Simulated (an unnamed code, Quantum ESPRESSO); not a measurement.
# Al2SSe, 1 layer against a metal electrode, part 2 of 5

Aim: potential against charge for Al2SSe, 1 layer facing a metal electrode, and the capacitance that follows.

Quantum ESPRESSO 7.5; plane-wave DFT, PBEsol, GBRV ultrasoft pseudopotentials; geometry by the unnamed code with PAW datasets.

So far: The structure; Geometry from the unnamed code.

## Step 3: Ground state: charge -0.0354 e

ESM with bc3 puts vacuum below and a metal electrode at the cell's upper end, z = c/2, which holds the counter charge and sets the zero of potential. tot_charge counts missing electrons, so a negative value adds electrons. The energies and forces that the log prints for charged cells are not used here.

Level of this step: plane-wave DFT, PBEsol, GBRV ultrasoft pseudopotentials (Quantum ESPRESSO 7.5).

Input file q0.in:

```
&control
  prefix = 'q0'
  outdir = './out'
  pseudo_dir = './pseudo'
  calculation = 'scf'
  tprnfor = .true.
/
&system
  ibrav = 0
  nat = 4
  ntyp = 3
  ecutwfc = 40
  ecutrho = 200
  occupations = 'smearing'
  smearing = 'fd'
  degauss = 0.004
  assume_isolated = 'esm'
  esm_bc = 'bc3'
  tot_charge = -0.0354
/
&electrons
  conv_thr = 1e-08
  mixing_beta = 0.4
  electron_maxstep = 120
  mixing_mode = 'local-TF'
/
ATOMIC_SPECIES
  Se  78.9710  se_pbesol_v1.uspp.F.UPF
  Al  26.9815  al_pbesol_v1.uspp.F.UPF
  S   32.0600  s_pbesol_v1.4.uspp.F.UPF
CELL_PARAMETERS angstrom
  3.67772717627545 0.00000000000000 0.00000000000000
  -1.83886358813773 3.18500516284295 -0.00000000000000
  0.00000000000000 -0.00000000000000 20.45087501970000
ATOMIC_POSITIONS crystal
  Se  0.333333333333 0.666666666667 -0.068974316938
  Al  0.000000000000 -0.000000000000 -0.009856565505
  Al  0.000000000000 -0.000000000000 0.116841030539
  S   0.333333333333 0.666666666667 0.166769643450
K_POINTS automatic
  24 24 1 0 0 0
```

Launch:

```bash
> OMP_NUM_THREADS=1 mpirun -n 4 pw.x -nk 4 -in q0.in > q0.out
```

Output:

```text
Program PWSCF v.7.5 starts
[citation notice left out]

     Parallel version (MPI & OpenMP), running on       4 processor cores
     Number of MPI processes:                 4
     Threads/MPI process:                     1

     MPI processes distributed on     1 nodes
[...]
Current dimensions of program PWSCF are:
     Max number of different atomic species (ntypx) = 10
     Max number of k-points (npk) =  40000
     Max angular momentum in pseudopotentials (lmaxx) =  4
     Message from routine setup:
     using ibrav=0 with symmetry is DISCOURAGED, use correct ibrav instead

     K-points division:     npool     =       4
     Subspace diagonalization in iterative solution of the eigenvalue problem:
     a serial algorithm will be used

     G-vector sticks info
     --------------------
     sticks:   dense  smooth     PW     G-vecs:    dense   smooth      PW
     Sum         673     517    163                77333    54935    9175

     Using Slab Decomposition

     bravais-lattice index     =            0
     lattice parameter (alat)  =       6.9499  a.u.
     unit-cell volume          =    1616.5835 (a.u.)^3
     number of atoms/cell      =            4
     number of atomic types    =            3
     number of electrons       =        18.04
     number of Kohn-Sham states=           13
     kinetic-energy cutoff     =      40.0000  Ry
     charge density cutoff     =     200.0000  Ry
     scf convergence threshold =      1.0E-08
     mixing beta               =       0.4000
     number of iterations used =            8  local-TF  mixing
     Exchange-correlation= SLA  PW   PSX  PSC
                           (   1   4  10   8   0   0   0)

     Effective Screening Medium Method
     =================================
     Boundary Conditions: Vacuum-Slab-Metal
     total charge in unit cell        =  -0.0354
     grid points for fit at edges     =        4

     celldm(1)=   6.949897  celldm(2)=   0.000000  celldm(3)=   0.000000
     celldm(4)=   0.000000  celldm(5)=   0.000000  celldm(6)=   0.000000

     crystal axes: (cart. coord. in units of alat)
               a(1) = (   1.000000   0.000000   0.000000 )
               a(2) = (  -0.500000   0.866025  -0.000000 )
               a(3) = (   0.000000  -0.000000   5.560737 )

     reciprocal axes: (cart. coord. in units 2 pi/alat)
               b(1) = (  1.000000  0.577350  0.000000 )
               b(2) = ( -0.000000  1.154701  0.000000 )
               b(3) = ( -0.000000  0.000000  0.179832 )

     PseudoPot. # 1 for Se read from file:
     ./pseudo/se_pbesol_v1.uspp.F.UPF
     Pseudo is Ultrasoft + core correction, Zval =  6.0
     Generated by new atomic code, or converted to UPF format
     Using radial grid of  877 points,  6 beta functions with:
                l(1) =   0
                l(2) =   0
                l(3) =   1
                l(4) =   1
                l(5) =   2
                l(6) =   2
     Q(r) pseudized with  8 coefficients,  rinner =    1.300   1.300   1.300
                                                       1.300   1.300

     PseudoPot. # 2 for Al read from file:
     ./pseudo/al_pbesol_v1.uspp.F.UPF
     Pseudo is Ultrasoft + core correction, Zval =  3.0
     Generated by new atomic code, or converted to UPF format
     Using radial grid of  893 points,  3 beta functions with:
                l(1) =   0
                l(2) =   1
                l(3) =   2
     Q(r) pseudized with  8 coefficients,  rinner =    0.900   0.900   0.900
                                                       0.900   0.900

     PseudoPot. # 3 for S  read from file:
     ./pseudo/s_pbesol_v1.4.uspp.F.UPF
     Pseudo is Ultrasoft + core correction, Zval =  6.0
     Generated by new atomic code, or converted to UPF format
     Using radial grid of  907 points,  6 beta functions with:
                l(1) =   0
                l(2) =   0
                l(3) =   1
                l(4) =   1
                l(5) =   2
                l(6) =   2
     Q(r) pseudized with  8 coefficients,  rinner =    1.300   1.300   1.300
                                                       1.300   1.300

     atomic species   valence    mass     pseudopotential
     Se                6.00    78.97100     Se( 1.00)
     Al                3.00    26.98150     Al( 1.00)
     S                 6.00    32.06000     S ( 1.00)

      6 Sym. Ops. (no inversion) found

   Cartesian axes

     site n.     atom                  positions (alat units)
         1        Se     tau(   1) = (  -0.0000000   0.5773503  -0.3835481  )
         2        Al     tau(   2) = (   0.0000000   0.0000000  -0.0548098  )
         3        Al     tau(   3) = (   0.0000000   0.0000000   0.6497223  )
         4        S      tau(   4) = (  -0.0000000   0.5773503   0.9273622  )

     number of k points=    61  Fermi-Dirac smearing, width (Ry)=  0.0040
                       cart. coord. in units 2pi/alat
        k(    1) = (   0.0000000   0.0000000   0.0000000), wk =   0.0034722
        k(    2) = (   0.0000000   0.0481125   0.0000000), wk =   0.0208333
        k(    3) = (   0.0000000   0.0962250   0.0000000), wk =   0.0208333
        k(    4) = (   0.0000000   0.1443376   0.0000000), wk =   0.0208333
        k(    5) = (   0.0000000   0.1924501   0.0000000), wk =   0.0208333
        k(    6) = (   0.0000000   0.2405626   0.0000000), wk =   0.0208333
        k(    7) = (   0.0000000   0.2886751   0.0000000), wk =   0.0208333
        k(    8) = (   0.0000000   0.3367877   0.0000000), wk =   0.0208333
        k(    9) = (   0.0000000   0.3849002   0.0000000), wk =   0.0208333
        k(   10) = (   0.0000000   0.4330127   0.0000000), wk =   0.0208333
[...]
k(   61) = (   0.3333333   0.5773503   0.0000000), wk =   0.0069444

     Dense  grid:    77333 G-vectors     FFT dimensions: (  32,  32, 180)

     Smooth grid:    54935 G-vectors     FFT dimensions: (  27,  27, 160)

     Initial potential from superposition of free atoms

     starting charge      17.9952, renormalised to      18.0354

     negative rho (up, down):  1.694E-04 0.000E+00
     Starting wfcs are   16 randomized atomic wfcs

     Self-consistent Calculation

     iteration #  1     ecut=    40.00 Ry     beta= 0.40
     Davidson diagonalization with overlap
     ethr =  1.00E-02,  avg # of iterations =  5.4

[...]
c_bands:  1 eigenvalues not converged
     c_bands:  1 eigenvalues not converged
     c_bands:  1 eigenvalues not converged
     c_bands:  3 eigenvalues not converged
     c_bands:  2 eigenvalues not converged
     c_bands:  1 eigenvalues not converged
     c_bands:  4 eigenvalues not converged
[...]
negative rho (up, down):  1.977E-06 0.000E+00

[...]
total energy              =     -80.86732363 Ry
     estimated scf accuracy    <       0.00249487 Ry

     iteration # 12     ecut=    40.00 Ry     beta= 0.40
[...]
c_bands:  3 eigenvalues not converged
     c_bands:  3 eigenvalues not converged
     c_bands:  2 eigenvalues not converged
     c_bands:  3 eigenvalues not converged
     c_bands:  2 eigenvalues not converged
     c_bands:  2 eigenvalues not converged
     c_bands:  2 eigenvalues not converged
     c_bands:  1 eigenvalues not converged
     c_bands:  1 eigenvalues not converged
     c_bands:  4 eigenvalues not converged
     c_bands:  2 eigenvalues not converged
[...]
negative rho (up, down):  1.533E-06 0.000E+00

[...]
total energy              =     -80.86750081 Ry
     estimated scf accuracy    <       0.00044280 Ry

     iteration # 13     ecut=    40.00 Ry     beta= 0.40
[...]
c_bands:  2 eigenvalues not converged
     c_bands:  2 eigenvalues not converged
     c_bands:  3 eigenvalues not converged
     c_bands:  2 eigenvalues not converged
     c_bands:  2 eigenvalues not converged
     c_bands:  2 eigenvalues not converged
     c_bands:  2 eigenvalues not converged
     c_bands:  1 eigenvalues not converged
     c_bands:  3 eigenvalues not converged
     c_bands:  3 eigenvalues not converged
     c_bands:  3 eigenvalues not converged
[...]
negative rho (up, down):  1.174E-06 0.000E+00

[...]
total energy              =     -80.86747332 Ry
     estimated scf accuracy    <       0.00031444 Ry

     iteration # 14     ecut=    40.00 Ry     beta= 0.40
[...]
c_bands:  2 eigenvalues not converged
     c_bands:  4 eigenvalues not converged
     c_bands:  3 eigenvalues not converged
     c_bands:  2 eigenvalues not converged
     c_bands:  2 eigenvalues not converged
     c_bands:  2 eigenvalues not converged
     c_bands:  1 eigenvalues not converged
     c_bands:  1 eigenvalues not converged
     c_bands:  2 eigenvalues not converged
     c_bands:  3 eigenvalues not converged
     c_bands:  3 eigenvalues not converged
[...]
negative rho (up, down):  1.327E-05 0.000E+00

[...]
total energy              =     -80.86761146 Ry
     estimated scf accuracy    <       0.00008412 Ry

[...]
iteration # 22     ecut=    40.00 Ry     beta= 0.40
[...]
c_bands:  1 eigenvalues not converged
     c_bands:  2 eigenvalues not converged
     c_bands:  2 eigenvalues not converged
[...]
negative rho (up, down):  2.899E-04 0.000E+00

[...]
total energy              =     -80.86770181 Ry
     estimated scf accuracy    <       0.00000144 Ry

     iteration # 23     ecut=    40.00 Ry     beta= 0.40
[...]
c_bands:  1 eigenvalues not converged
     c_bands:  2 eigenvalues not converged
[...]
negative rho (up, down):  2.704E-04 0.000E+00

[...]
total energy              =     -80.86769694 Ry
     estimated scf accuracy    <       0.00000008 Ry

     iteration # 24     ecut=    40.00 Ry     beta= 0.40
[...]
c_bands:  1 eigenvalues not converged
     c_bands:  1 eigenvalues not converged
     c_bands:  1 eigenvalues not converged
[...]
negative rho (up, down):  2.710E-04 0.000E+00

[...]
total energy              =     -80.86769566 Ry
     estimated scf accuracy    <       0.00000007 Ry

     iteration # 25     ecut=    40.00 Ry     beta= 0.40
[...]
c_bands:  1 eigenvalues not converged
[...]
negative rho (up, down):  2.746E-04 0.000E+00

[...]
total energy              =     -80.86769037 Ry
     estimated scf accuracy    <       0.00000006 Ry

     iteration # 26     ecut=    40.00 Ry     beta= 0.40
[...]
negative rho (up, down):  2.723E-04 0.000E+00

[...]
total energy              =     -80.86768861 Ry
     estimated scf accuracy    <       0.00000001 Ry

     iteration # 27     ecut=    40.00 Ry     beta= 0.40
[...]
negative rho (up, down):  2.713E-04 0.000E+00

[...]
total energy              =     -80.86768861 Ry
     estimated scf accuracy    <       0.00000001 Ry

     iteration # 28     ecut=    40.00 Ry     beta= 0.40
[...]
negative rho (up, down):  2.748E-04 0.000E+00

[...]
total energy              =     -80.86768492 Ry
     estimated scf accuracy    <       0.00000001 Ry

     iteration # 29     ecut=    40.00 Ry     beta= 0.40
[...]
negative rho (up, down):  2.774E-04 0.000E+00

[...]
End of self-consistent calculation

          k = 0.0000 0.0000 0.0000 (  6803 PWs)   bands (ev):

   -16.0644 -15.8680  -8.0888  -6.0117  -4.4529  -4.4529  -3.1522  -3.1522
    -3.0751  -0.0237   0.9951   2.3363   2.3369

          k = 0.0000 0.0481 0.0000 (  6829 PWs)   bands (ev):

   -16.0504 -15.8533  -8.0739  -6.0011  -4.5658  -4.4739  -3.3200  -3.1805
    -3.0314   0.0823   1.1127   1.2887   2.2361

          k = 0.0000 0.0962 0.0000 (  6832 PWs)   bands (ev):

   -16.0088 -15.8096  -8.0306  -5.9735  -4.8593  -4.5342  -3.7006  -3.2611
    -2.9780   0.3501   1.3331   1.4170   2.0329

          k = 0.0000 0.1443 0.0000 (  6836 PWs)   bands (ev):

   -15.9411 -15.7383  -7.9644  -5.9481  -5.2403  -4.6264  -4.1909  -3.3826
    -2.9280   0.6565   1.3687   1.5269   2.0943

          k = 0.0000 0.1925 0.0000 (  6850 PWs)   bands (ev):

   -15.8498 -15.6418  -7.8870  -6.0148  -5.5718  -4.7402  -4.6950  -3.5304
    -2.8895   0.7728   1.1952   1.6568   2.3873

          k = 0.0000 0.2406 0.0000 (  6848 PWs)   bands (ev):

   -15.7385 -15.5238  -7.8240  -6.3141  -5.7337  -5.0866  -4.8651  -3.6899
    -2.8715   0.5009   1.1521   1.8409   2.4818

[...]
the Fermi energy is    -0.9035 ev

!    total energy              =     -80.86768590 Ry
     estimated scf accuracy    <          4.6E-09 Ry
     smearing contrib. (-TS)   =      -0.00037381 Ry
     internal energy E=F+TS    =     -80.86731209 Ry

     The total energy is F=E-TS. E is the sum of the following terms:
     one-electron contribution =   -2922.77772728 Ry
     hartree contribution      =    1464.69442011 Ry
     xc contribution           =     -46.20896591 Ry
     ewald contribution        =    1423.42496099 Ry

     convergence has been achieved in  29 iterations

     negative rho (up, down):  2.774E-04 0.000E+00

     Forces acting on atoms (cartesian axes, Ry/au):

     atom    1 type  1   force =     0.00000000    0.00000000    0.00548578
     atom    2 type  2   force =     0.00000000    0.00000000   -0.00102901
     atom    3 type  2   force =     0.00000000    0.00000000   -0.00357629
     atom    4 type  3   force =     0.00000000    0.00000000   -0.00053137

     Total force =     0.006650     Total SCF correction =     0.000133

[...]
=------------------------------------------------------------------------------=
   JOB DONE.
=------------------------------------------------------------------------------=
[...]
```

Hardware: 4 MPI ranks of Arm Neoverse V1, shared host.

This step gave:

| Property | Result |
| --- | --- |
| Fermi energy | -0.9035 eV |
| vacuum line at the lower end of the cell, over the Fermi level | 4.100 eV |
| slope of the potential above | -0.5475 eV/Å |
| vacuum line at the upper end of the cell, over the Fermi level | 0.9028 eV |

Electrostatic potential energy of an electron; zero at the Fermi level. Table of potential energy, planar mean by z:

```csv
z (Å),"potential energy, planar mean (eV)"
-10,4.10
-9,4.10
-8,4.10
-7,4.10
-6,4.10
-5,4.10
-4,4.08
-3,3.71
-2,-3.67
-1,-11.2
0,-7.65
1,1.30
2,-5.88
3,-11.3
4,-2.50
5,3.41
6,3.19
7,2.66
8,2.12
9,1.58
10,1.03
```

The run needed 29 iterations to bring the estimated error under 1e-08 Ry.

Inside the slab this potential holds the local part of the pseudopotentials, which can be repulsive at the nuclei; only its value in the vacuum has a meaning of its own.

Gauss's law asks for a slope of 180.95 q/A = -0.547 eV/Å in the gap; the run gives -0.548.

## Step 4: Self-consistent run: charge -0.0177 e

The charge is stepped; where the run before has converged, its density is the start.

q1.in, as its differences from the input of step 3:

```diff
@@ -1,3 +1,3 @@
 &control
-  prefix = 'q0'
+  prefix = 'q1'
   outdir = './out'
@@ -18,3 +18,3 @@
   esm_bc = 'bc3'
-  tot_charge = -0.0354
+  tot_charge = -0.0177
 /
@@ -25,2 +25,3 @@
   mixing_mode = 'local-TF'
+  startingpot = 'file'
 /
```

Launch:

```bash
> cp -r out/q0.save out/q1.save
> OMP_NUM_THREADS=1 mpirun -n 4 pw.x -nk 4 -in q1.in > q1.out
```

Output:

```text
[banner, memory and clock lines left out]
Program PWSCF v.7.5 starts
[...]
Message from routine setup:
[...]
number of electrons       =        18.02
     number of Kohn-Sham states=           13
     kinetic-energy cutoff     =      40.0000  Ry
     charge density cutoff     =     200.0000  Ry
[...]
number of k points=    61  Fermi-Dirac smearing, width (Ry)=  0.0040
[...]
Dense  grid:    77333 G-vectors     FFT dimensions: (  32,  32, 180)
[...]
The initial density is read from file :
[...]
negative rho (up, down):  2.771E-04 0.000E+00
     Starting wfcs are   16 randomized atomic wfcs
[...]
negative rho (up, down):  2.446E-04 0.000E+00
[...]
estimated scf accuracy    <       0.00752777 Ry
[...]
negative rho (up, down):  5.439E-04 0.000E+00
[...]
estimated scf accuracy    <       0.00570120 Ry
[...]
negative rho (up, down):  4.539E-04 0.000E+00
[...]
estimated scf accuracy    <       0.00070047 Ry
[...]
negative rho (up, down):  2.608E-04 0.000E+00
[...]
estimated scf accuracy    <       0.00045411 Ry
[...]
negative rho (up, down):  1.127E-04 0.000E+00
[...]
estimated scf accuracy    <       0.00015389 Ry
[...]
negative rho (up, down):  6.665E-05 0.000E+00
[...]
estimated scf accuracy    <       0.00010301 Ry
[...]
negative rho (up, down):  8.977E-05 0.000E+00
[...]
estimated scf accuracy    <       0.00002093 Ry
[...]
negative rho (up, down):  8.736E-05 0.000E+00
[...]
estimated scf accuracy    <       0.00000965 Ry
[...]
negative rho (up, down):  1.866E-04 0.000E+00
[...]
estimated scf accuracy    <       0.00000534 Ry
[...]
negative rho (up, down):  1.900E-04 0.000E+00
[...]
estimated scf accuracy    <       0.00000619 Ry
[...]
negative rho (up, down):  2.363E-04 0.000E+00
[...]
estimated scf accuracy    <       0.00000277 Ry
[...]
negative rho (up, down):  2.392E-04 0.000E+00
[...]
estimated scf accuracy    <       0.00000019 Ry
[...]
negative rho (up, down):  2.402E-04 0.000E+00
[...]
estimated scf accuracy    <       0.00000048 Ry
[...]
negative rho (up, down):  2.599E-04 0.000E+00
[...]
estimated scf accuracy    <       0.00000047 Ry
[...]
negative rho (up, down):  2.740E-04 0.000E+00
[...]
estimated scf accuracy    <       0.00000073 Ry
[...]
negative rho (up, down):  2.738E-04 0.000E+00
[...]
estimated scf accuracy    <       0.00000048 Ry
[...]
negative rho (up, down):  2.738E-04 0.000E+00
[...]
estimated scf accuracy    <       0.00000019 Ry
[...]
negative rho (up, down):  2.760E-04 0.000E+00
[...]
estimated scf accuracy    <       0.00000018 Ry
[...]
negative rho (up, down):  2.800E-04 0.000E+00
[...]
estimated scf accuracy    <       0.00000014 Ry
[...]
negative rho (up, down):  2.827E-04 0.000E+00
[...]
estimated scf accuracy    <       0.00000002 Ry
[...]
negative rho (up, down):  2.869E-04 0.000E+00
[...]
the Fermi energy is    -2.5396 ev
!    total energy              =     -80.86544860 Ry
     estimated scf accuracy    <          3.7E-09 Ry
     smearing contrib. (-TS)   =      -0.00023580 Ry
     internal energy E=F+TS    =     -80.86521281 Ry
[...]
one-electron contribution =   -2920.67426613 Ry
     hartree contribution      =    1462.58484520 Ry
     xc contribution           =     -46.20075286 Ry
     ewald contribution        =    1423.42496099 Ry
     convergence has been achieved in  21 iterations
     negative rho (up, down):  2.869E-04 0.000E+00
[...]
Total force =     0.005927     Total SCF correction =     0.000144
[...]
```

Hardware: 4 MPI ranks.

This step gave:

- Fermi energy: -2.540 eV
- vacuum line at the lower end of the cell, over the Fermi level: 4.118 eV
- slope of the potential above: -0.2737 eV/Å
- vacuum line at the upper end of the cell, over the Fermi level: 2.539 eV

The electrode's potential over the Fermi level goes from 0.903 to 2.539 eV, the far face's from 4.100 to 4.118 eV.

(Part 2 of 5 ends here.)

[Logs are printed without paths, hosts, clocks, repeated set-up lines and the standing remarks that a program may print on its own settings, such as how far it seeks lower states.]

[Hosts, paths, dates, database ids (printed as entryN), source tags and the programs' standing remarks are cut or masked in the printed files.]

[Maps of the electrostatic potential energy from the unnamed code leave out the sawtooth potential of an applied field or a dipole correction, so their vacuum need not be flat; planar profiles and work functions include it.]
